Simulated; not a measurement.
# Sc2NOF MXene bilayer (AA) in a perpendicular field, part 2 of 3

What dipole does a perpendicular field induce in the Sc2NOF MXene bilayer (AA), and does the gap follow? A positive field points along +c.

Plane-wave DFT, LDA, built-in PAW.

So far, gap on the k-mesh (eV): step 2 (relaxing the slab) 2.86.

## Step 3: Single point, field 0

A sawtooth potential applies the field, turning back in the middle of the vacuum. With the dipole correction the typed value is the field outside the slab. The induced dipole is small, so the SCF threshold is tight.

The cell differs from the one that the last finished run ended in (c 48.404 → 28.655 Å).

File input.yaml:

```yaml
crystal:
  lattice:
    - [3.1989329309, 0.0, 0.0]
    - [-1.5994664655, 2.7703571832, 0.0]
    - [0.0, 0.0, 28.6548404453]
  atoms:
    - { symbol: F, position: [0.3333333333, 0.6666666667, 0.314083061] }
    - { symbol: Sc, position: [0.6666666667, 0.3333333333, 0.3536303397] }
    - { symbol: "N", position: [0.0, 0.0, 0.389391876] }
    - { symbol: Sc, position: [0.3333333333, 0.6666666667, 0.4436172238] }
    - { symbol: O, position: [0.6666666667, 0.3333333333, 0.4674414943] }
    - { symbol: F, position: [0.3333333333, 0.6666666667, 0.5328478938] }
    - { symbol: Sc, position: [0.6666666667, 0.3333333333, 0.5713191465] }
    - { symbol: "N", position: [0.0, 0.0, 0.6071413539] }
    - { symbol: Sc, position: [0.3333333333, 0.6666666667, 0.6612632872] }
    - { symbol: O, position: [0.6666666667, 0.3333333333, 0.685916939] }
kpoints:
  mp_grid: { grid: [18, 18, 1] }
  band_path:
    path: [[0, 0, 0], [0.5, 0, 0], [0.33333333, 0.33333333, 0], [0, 0, 0]]
    npoints: 16
hamiltonian:
  xc: lda
scf:
  occupations: { method: fermi_dirac, width: 0.02585 }
  convergence: { dr2_threshold: 1.0e-10 }
efield:
  axis: 3
  dipole_correction: true
  ramp_position: 0.97
  ramp_width: 0.06
  amplitude: 0
output:
  dos: { projected: true, e_range: [-6, 5] }
  bader: true
  write_potential: true
  write_density: true
  volumetric_format: npy
  elf: true
```

The run is started by

```console
$ dft run input.yaml --threads 4 --pin off --max-ram 6144MiB --backend cpu --events-out ev --progress --plain --runs-dir out
```

Numbers of over 12 decimals in the logs are rounded to 6 here.

Log:

```text
[...]
Crystal: 10 atoms, lattice volume = 253.945 Å³
Basis set: ecut = 420 eV, 5051 PW (Γ)
Bands: 50, of which v1, the nominal top of the filled ones, is band 40 counted from 1 (39 counted from 0)
Symmetry: 6 space group operations
[...]
k-points: 37 of 324 (time reversal used)
[...]
SCF iter   1: F=—  HF=-11821.382277 eV  |F-HF|=—  |Δ(HF+E_count)|=         —  Δρ=1.12e-2  dr2=3.48e-1  ethr=1.77e-3  p=-0.038 e·Å  D=-2.71e-2 V/Å  ΔV_dip=0.78 eV  dr2_dipole=2.27e-2  V_vac-E_F(+/−)=5.59/4.82 eV  ⟨swp⟩=7.6  Hψ=8621  notcnv=0  defer=7
efield: sawtooth ramp at fractional position 0.9700 (set: `efield.ramp_position`, or a place that a band, a saddle search or an elastic batch's reference lends), width 0.0600; the density the first Hamiltonian is built on has a dipole p = -0.038 e·Å; the dipole correction subtracts the counter field D = -2.71e-2 V/Å, which shifts the + side's vacuum level by +0.78 eV against the − side's; the planar-averaged density in the ramp window peaks in size at 6.9e-6 e/Å³
[...]
SCF iter   2: F=—  HF=-11821.309515 eV  |F-HF|=—  |Δ(HF+E_count)|=   7.28e-2  Δρ=5.61e-3  dr2=5.99e-2  ethr=4.36e-4  p=-0.093 e·Å  D=-6.63e-2 V/Å  ΔV_dip=1.90 eV  dr2_dipole=5.80e-5  V_vac-E_F(+/−)=6.42/4.53 eV  ⟨swp⟩=2.6  Hψ=3283  notcnv=0  defer=137
[...]
SCF iter  14: F=-11821.294734 eV  HF=-11821.294734 eV  |F-HF|=5.64e-11  |Δ(HF+E_count)|=  9.82e-11  Δρ=5.51e-8  dr2=6.18e-12  ethr=1.00e-12  p=-0.098 e·Å  D=-6.99e-2 V/Å  ΔV_dip=2.00 eV  dr2_dipole=4.96e-15  V_vac-E_F(+/−)=6.42/4.41 eV  ⟨swp⟩=2.1  Hψ=3309  notcnv=0
SCF 1 converged in 14 iterations: F = -11821.294734 eV  dr2 = 6.18e-12
[...]
NSCF: frozen V_eff on 49 k-points
efield: sawtooth ramp at fractional position 0.9700 (kept from the solve that this one continues, or follows in the run), width 0.0600; the density the first Hamiltonian is built on has a dipole p = -0.098 e·Å; the dipole correction subtracts the counter field D = -6.99e-2 V/Å, which shifts the + side's vacuum level by +2.00 eV against the − side's; the planar-averaged density in the ramp window peaks in size at 1.4e-6 e/Å³
[...]
SCF converged after 14 iterations
Free energy (F): -11821.294734 eV
[...]
Internal energy: -11821.294734 eV  (E = F + TS)
E sigma→0 (E₀):  -11821.294734 eV
Fermi energy:    1.794426 eV
Dipole field:    D = -0.069934 V/Å  (p = -0.098144 e·Å, saw-weighted, corrected)
Work function:   Φ+ = 6.4183 eV   Φ− = 4.4142 eV
Levels:          The Fermi level and band energies are counted from a zero that moves with the ramp; work functions are not
[...]
--- Band table (eV; the first three rows and the last of 37) ---
  k-point 0: bands = [... 36 lower, -0.4694, -0.0075, 0.3473, 0.3473, 3.7795, 3.7795, 4.0930, 4.5650, ... 6 higher]
  k-point 1: bands = [... 36 lower, -0.4916, -0.0531, 0.3249, 0.3397, 3.7204, 3.8178, 4.1702, 4.5236, ... 6 higher]
  k-point 2: bands = [... 36 lower, -0.5435, -0.1796, 0.2640, 0.3348, 3.6138, 3.9268, 4.2839, 4.4405, ... 6 higher]
  k-point 36: bands = [... 36 lower, -0.7003, -0.5764, -0.5585, 0.3048, 3.9279, 4.0347, 4.4502, 4.7587, ... 6 higher]
--- Bader charges: 10 sites ---
  site symbol  charge [e]  shift [e]
     0      F     -0.7866     0.0001
     1     Sc      1.8689     0.0008
     2      N     -1.7192     0.0007
     3     Sc      1.8898     0.0020
     4      O     -1.2422     0.0022
     5      F     -0.8003     0.0001
     6     Sc      1.8709     0.0008
     7      N     -1.7196     0.0006
     8     Sc      1.8830     0.0019
     9      O     -1.2446     0.0021
  estimated error of the sums over rays = 6.4e-4 e
```

Wall time 48 s (4 threads of Arm Neoverse V1, shared host); peak memory 0.92 GiB; 3.2 min of CPU time.

Numbers from this step:

- gap on the k-mesh: 2.854 eV
- dipole along the normal: -0.09814 e·Å
- gap along the path: 2.854 eV
- smallest direct gap along the path: 3.072 eV
- step between the vacuum levels: 2.004 eV
- ionisation energy, upper face: 7.858 eV
- electron affinity, upper face: 5.004 eV
- ionisation energy, lower face: 5.854 eV
- gap, the smaller of path and mesh: 2.854 eV

Running mean over a fixed 2.5 Å (it still follows the layers) of the planar mean; the ramp of the sawtooth is left out. The electron's electrostatic potential energy less the Fermi level by z:

z (Å), electron's electrostatic potential energy less the Fermi level (eV) and a bar from the least value:
```
        4       4.41 ##########################
        5       4.41 ##########################
        6       4.41 ##########################
        7       4.29 ##########################
        8       1.29 ####################
        9      -4.74 #########
       10      -9.48 
       11      -8.36 ##
       12      -8.69 #
       13      -7.34 ####
       14      -4.28 ##########
       15      -3.25 ############
       16      -8.12 ###
       17      -7.90 ###
       18      -7.53 ####
       19      -7.04 #####
       20      -3.10 ############
       21       4.17 ##########################
       22       6.34 ##############################
       23       6.42 ##############################
       24       6.42 ##############################
       25       6.42 ##############################
```

The density of states has structure finer than the step of the table below, so its rows give means over 0.25 eV, whole bins alone (the curve runs from -6 to 3.4 eV). Peaks (eV: height): -4.210: 18.3, -4.020: 13.9, -2.640: 14.6, -2.500: 18.1, -2.440: 17.0, -1.810: 11.4, -1.450: 21.6.

The density of states by energy, zero at the Fermi level of the run, which the smearing sets inside the gap; means over each step:

| energy (eV) | density of states (states/eV a cell) |
| --- | --- |
| -5.25 | 0 |
| -5.00 | 3.30 |
| -4.75 | 4.11 |
| -4.50 | 1.77 |
| -4.25 | 8.62 |
| -4.00 | 9.15 |
| -3.75 | 5.54 |
| -3.50 | 8.77 |
| -3.25 | 7.51 |
| -3.00 | 5.93 |
| -2.75 | 9.11 |
| -2.50 | 11.9 |
| -2.25 | 3.82 |
| -2.00 | 3.30 |
| -1.75 | 6.73 |
| -1.50 | 7.45 |
| -1.25 | 0 |
| -1.00 | 0 |
| -0.75 | 0 |
| -0.50 | 0 |
| -0.25 | 0 |
| 0.00 | 0 |
| 0.25 | 0 |
| 0.50 | 0 |
| 0.75 | 0 |
| 1.00 | 0 |
| 1.25 | 0 |
| 1.50 | 3.21 |
| 1.75 | 3.96 |
| 2.00 | 1.62 |
| 2.25 | 6.10 |
| 2.50 | 6.38 |
| 2.75 | 4.74 |
| 3.00 | 6.41 |
| 3.25 | 8.46 |

Projected DOS per atom over height of the atomic layer and energy from the Fermi level. Layers: F Sc N Sc O F Sc N Sc O from below.

Ten even steps from '_' (0.00 states/eV) to '@' (3.33 states/eV), each cell a mean:
```
__@@__++____++__..__
__++__..____++__..__
__**__::____**__..__
__++__..____________
__++__..____________
____________________
____________________
____________________
____________________
____________________
____________________
____________..##__==
____________..##__--
__..%%__==__..::__..
__..##__::__..--::**
__..--__..____--::##
__..--..++____....++
____--::%%____::::==
____....--__________
____::::++__________
____________________
____________________
```
Columns: height of the atomic layer (Å) from 9 to 19.7 (not evenly spaced); rows upwards: energy from the Fermi level (eV) from -5.96 to 3.4.

The electronic bands at the labelled points (eV, zero at the Fermi level of the run, which the smearing sets inside the gap):

| point | band 37 | band 38 | band 39 | band 40 | band 41 | band 42 | band 43 | band 44 |
| --- | --- | --- | --- | --- | --- | --- | --- | --- |
| Γ | -2.26 | -1.80 | -1.45 | -1.45 | 1.99 | 1.99 | 2.30 | 2.77 |
| halfway | -2.44 | -2.31 | -1.74 | -1.50 | 1.58 | 2.38 | 2.52 | 2.62 |
| M | -2.67 | -2.42 | -1.89 | -1.85 | 1.41 | 2.26 | 3.12 | 3.43 |
| halfway | -2.74 | -2.45 | -2.03 | -1.59 | 1.64 | 2.48 | 2.75 | 3.08 |
| K | -2.49 | -2.37 | -2.35 | -1.49 | 2.13 | 2.24 | 2.66 | 2.96 |
| halfway | -2.54 | -2.34 | -1.80 | -1.50 | 1.82 | 2.07 | 2.61 | 2.84 |
| Γ | -2.26 | -1.80 | -1.45 | -1.45 | 1.99 | 1.99 | 2.30 | 2.77 |

Valence density in the ca plane at fractional y = 0.333, with atoms of Sc and O within 0.2 Å of it. It is the smooth field of the valence electrons, not physical close to the nuclei.

Ten even steps from '0' (0.0 e/Å³) to '9' (7.1 e/Å³), each cell a mean:
```
00000000001100000001100000011100000011000000
00000000037730000025520000277300000255200000
00000000049951000039830000499510000389300000
00000000026630000014410000266300000144100000
00000000001100000001000000011000000010000000
00000000000000000000000000000000000000000000
00000000000000000000000000000000000000000000
00000000000000000000000000000000000000000000
```
Columns run along c (16.0 Å, from fractional 0.22 to 0.78 of the cell), rows up along a (3.2 Å). Atoms in or near the plane, at fractional coordinates: Sc at (0.35, 0.67), O at (0.47, 0.67), Sc at (0.57, 0.67), O at (0.69, 0.67).

ELF in the ca plane at fractional y = 0.333, with atoms of Sc and O within 0.2 Å of it. It is the smooth field of the valence electrons, not physical close to the nuclei.

Ten even steps from '0' (0.00) to '9' (0.82), each cell a mean:
```
00000000011115642331136885100146522321268986
00000000000068685111389899400487771012798998
00000000000176167101498489600672482013895798
00000000000058784111379998300487861112699998
00000000012113532331125784101135423420247875
00000000135521136862121110035310258731211221
00000000246641158972232000146521489831321000
00000000135420125762111221024210257731111332
```
Columns run along c (16.0 Å, from fractional 0.18 to 0.73 of the cell), rows up along a (3.2 Å). Atoms in or near the plane, at fractional coordinates: Sc at (0.35, 0.67), O at (0.47, 0.67), Sc at (0.57, 0.67), O at (0.69, 0.67).

Electrostatic potential energy in the ca plane at fractional y = 0.333, with atoms of Sc and O within 0.2 Å of it. With pseudopotentials it is smooth inside the atoms' cores, unlike the true potential.

Ten even steps from '0' (-51 eV) to '9' (7 eV), each cell a mean:
```
99999999999999999999987556899988789999875568
99999999999999999999874002689996226999740026
99999999999999999999862001689994004998620016
99999999999999999999874103789997337999741037
99999999999999999999987657899988889999876678
99999999999999999999998888999877889999988889
99999999999999999999999999998876789999999999
99999999999999999999998888999877899999988889
```
Columns run along c (16.0 Å, from fractional 0.05 to 0.61 of the cell; values clipped at the 3rd and 97th percentile), rows up along a (3.2 Å). Atoms in or near the plane, at fractional coordinates: Sc at (0.35, 0.67), O at (0.47, 0.67), Sc at (0.57, 0.67).

The gap is 2.85 eV, with the valence edge 7.86 eV and the conduction edge 5.00 eV under the upper vacuum level.

## Step 4: Atoms held, field 0.03 V/Å

input.yaml: that of step 3 with these lines changed.

```diff
@@ -31,6 +31,4 @@
   ramp_width: 0.06
-  amplitude: 0
+  amplitude: 0.03
 output:
-  dos: { projected: true, e_range: [-6, 5] }
-  bader: true
   write_potential: true
@@ -38,2 +36 @@
   volumetric_format: npy
-  elf: true
```

Log:

```text
[...]
Crystal: 10 atoms, lattice volume = 253.945 Å³
Basis set: ecut = 420 eV, 5051 PW (Γ)
Bands: 50, of which v1, the nominal top of the filled ones, is band 40 counted from 1 (39 counted from 0)
Symmetry: 6 space group operations
[...]
k-points: 37 of 324 (time reversal used)
[...]
k-point 0: bands = [... 36 lower, -0.4901, 0.0193, 0.3729, 0.3729, 3.7579, 3.7579, 4.0605, 4.5891, ... 6 higher]
  k-point 1: bands = [... 36 lower, -0.5122, -0.0251, 0.3506, 0.3650, 3.6977, 3.7962, 4.1406, 4.5470, ... 6 higher]
  k-point 2: bands = [... 36 lower, -0.5612, -0.1517, 0.2898, 0.3608, 3.5907, 3.9052, 4.2623, 4.4615, ... 6 higher]
  k-point 36: bands = [... 36 lower, -0.6656, -0.5902, -0.5323, 0.3373, 3.9092, 4.0117, 4.4292, 4.7848, ... 6 higher]
[key lines of the parts left out:]
SCF converged after 20 iterations
Free energy (F): -11821.292000 eV
Fermi energy:    1.798156 eV
Dipole field:    D = -0.059977 V/Å  (p = -0.084171 e·Å, saw-weighted, corrected)
```

It took 36 s on 4 threads; peak memory 0.87 GiB.

The dipole is -0.0842 e·Å, 0.0140 e·Å from its value without field, and the gap 2.806 eV.

## Step 5: Single point, field -0.03 V/Å

input.yaml: that of step 4 with these lines changed.

```diff
@@ -31,3 +31,3 @@
   ramp_width: 0.06
-  amplitude: 0.03
+  amplitude: -0.03
 output:
```

Log:

```text
[...]
Crystal: 10 atoms, lattice volume = 253.945 Å³
Basis set: ecut = 420 eV, 5051 PW (Γ)
Bands: 50, of which v1, the nominal top of the filled ones, is band 40 counted from 1 (39 counted from 0)
Symmetry: 6 space group operations
[...]
k-points: 37 of 324 (time reversal used)
[...]
k-point 0: bands = [... 36 lower, -0.4488, -0.0341, 0.3216, 0.3216, 3.8010, 3.8010, 4.1248, 4.5407, ... 6 higher]
  k-point 1: bands = [... 36 lower, -0.4711, -0.0809, 0.2991, 0.3144, 3.7430, 3.8394, 4.1991, 4.5002, ... 6 higher]
  k-point 2: bands = [... 36 lower, -0.5258, -0.2074, 0.2381, 0.3089, 3.6369, 3.9483, 4.3033, 4.4212, ... 6 higher]
  k-point 36: bands = [... 36 lower, -0.7350, -0.5847, -0.5626, 0.2724, 3.9465, 4.0575, 4.4710, 4.7324, ... 6 higher]
[key lines of the parts left out:]
SCF converged after 20 iterations
Free energy (F): -11821.297888 eV
Fermi energy:    1.790694 eV
Dipole field:    D = -0.079891 V/Å  (p = -0.112118 e·Å, saw-weighted, corrected)
```

It took 35 s on 4 threads; peak memory 0.87 GiB.

The dipole is -0.112 e·Å, -0.0140 e·Å from its value without field, and the gap 2.903 eV.

## Step 6: Single point, field 0.15 V/Å

input.yaml: that of step 5 with these lines changed.

```diff
@@ -31,3 +31,3 @@
   ramp_width: 0.06
-  amplitude: -0.03
+  amplitude: 0.15
 output:
```

Log:

```text
[...]
Crystal: 10 atoms, lattice volume = 253.945 Å³
Basis set: ecut = 420 eV, 5051 PW (Γ)
Bands: 50, of which v1, the nominal top of the filled ones, is band 40 counted from 1 (39 counted from 0)
Symmetry: 6 space group operations
[...]
k-points: 37 of 324 (time reversal used)
[...]
k-point 0: bands = [... 36 lower, -0.5729, 0.1293, 0.4753, 0.4753, 3.6709, 3.6709, 3.9227, 4.6852, ... 6 higher]
  k-point 1: bands = [... 36 lower, -0.5947, 0.0881, 0.4532, 0.4667, 3.6053, 3.7092, 4.0150, 4.6387, ... 6 higher]
  k-point 2: bands = [... 36 lower, -0.6323, -0.0397, 0.3931, 0.4657, 3.4966, 3.8182, 4.1645, 4.5486, ... 6 higher]
  k-point 36: bands = [... 36 lower, -0.6454, -0.5268, -0.4281, 0.4671, 3.8336, 3.9189, 4.3439, 4.8864, ... 6 higher]
[key lines of the parts left out:]
SCF converged after 19 iterations
Free energy (F): -11821.285252 eV
Fermi energy:    1.813133 eV
Dipole field:    D = -0.020152 V/Å  (p = -0.028281 e·Å, saw-weighted, corrected)
```

Run time: 36 s. Hardware: 4 threads; peak memory 0.87 GiB.

The dipole is -0.0283 e·Å, 0.0699 e·Å from its value without field, and the gap 2.609 eV.

## Step 7: Single point, field 0.25 V/Å

input.yaml: that of step 6 with these lines changed.

```diff
@@ -31,3 +31,3 @@
   ramp_width: 0.06
-  amplitude: 0.15
+  amplitude: 0.25
 output:
```

Log:

```text
[...]
Crystal: 10 atoms, lattice volume = 253.945 Å³
Basis set: ecut = 420 eV, 5051 PW (Γ)
Bands: 50, of which v1, the nominal top of the filled ones, is band 40 counted from 1 (39 counted from 0)
Symmetry: 6 space group operations
[...]
k-points: 37 of 324 (time reversal used)
[...]
k-point 0: bands = [... 36 lower, -0.6423, 0.2230, 0.5602, 0.5602, 3.5978, 3.5978, 3.7955, 4.6932, ... 6 higher]
  k-point 1: bands = [... 36 lower, -0.6639, 0.1832, 0.5383, 0.5516, 3.5259, 3.6361, 3.8993, 4.6516, ... 6 higher]
  k-point 2: bands = [... 36 lower, -0.6915, 0.0536, 0.4787, 0.5539, 3.4163, 3.7451, 4.0717, 4.5566, ... 6 higher]
  k-point 36: bands = [... 36 lower, -0.6913, -0.4112, -0.3418, 0.5751, 3.7694, 3.8406, 4.2715, 4.9573, ... 6 higher]
[key lines of the parts left out:]
SCF converged after 20 iterations
Free energy (F): -11821.284753 eV
Fermi energy:    1.825767 eV
Dipole field:    D = 0.013033 V/Å  (p = 0.018290 e·Å, saw-weighted, corrected)
```

Run time: 38 s. Hardware: 4 threads; peak memory 0.87 GiB.

The dipole is 0.0183 e·Å, 0.116 e·Å from its value without field, and the gap 2.444 eV.

## Step 8: Single point, field -0.25 V/Å

input.yaml: that of step 7 with these lines changed.

```diff
@@ -31,4 +31,6 @@
   ramp_width: 0.06
-  amplitude: 0.25
+  amplitude: -0.25
 output:
+  dos: { projected: true, e_range: [-6, 5] }
+  bader: true
   write_potential: true
@@ -36 +38,2 @@
   volumetric_format: npy
+  elf: true
```

Log:

```text
[...]
Crystal: 10 atoms, lattice volume = 253.945 Å³
Basis set: ecut = 420 eV, 5051 PW (Γ)
Bands: 50, of which v1, the nominal top of the filled ones, is band 40 counted from 1 (39 counted from 0)
Symmetry: 6 space group operations
[...]
k-points: 37 of 324 (time reversal used)
[...]
--- Bader charges: 10 sites ---
  site symbol  charge [e]  shift [e]
     0      F     -0.7819     0.0001
     1     Sc      1.8730     0.0008
     2      N     -1.7203     0.0006
     3     Sc      1.8895     0.0020
     4      O     -1.2458     0.0022
     5      F     -0.7990     0.0001
     6     Sc      1.8747     0.0008
     7      N     -1.7208     0.0006
     8     Sc      1.8822     0.0019
     9      O     -1.2516     0.0021
  estimated error of the sums over rays = 6.5e-4 e
[key lines of the parts left out:]
SCF converged after 17 iterations
Free energy (F): -11821.333832 eV
Fermi energy:    1.762640 eV
Dipole field:    D = -0.152958 V/Å  (p = -0.214659 e·Å, saw-weighted, corrected)
```

The job ended after 53 s (4 threads; peak memory 0.91 GiB; 3.5 min of CPU time).

The dipole is -0.215 e·Å, -0.117 e·Å from its value without field, and the gap 3.237 eV.

(Continued in part 3 of 3.)

[Logs are printed without paths, hosts, clocks, repeated set-up lines and the standing remarks that a program may print on its own settings, such as how far it seeks lower states.]

[Hosts, paths, dates, database ids (printed as entryN), source tags and the programs' standing remarks are cut or masked in the printed files.]

[Maps of the electrostatic potential energy from the program leave out the sawtooth potential of an applied field or a dipole correction, so their vacuum need not be flat; planar profiles and work functions include it.]

[The density of states shown here was stored with 400 of the rows of the run's finer table, so its peaks can read low, often by over a quarter, or be missed, and its means over a window can be off by a tenth or more.]
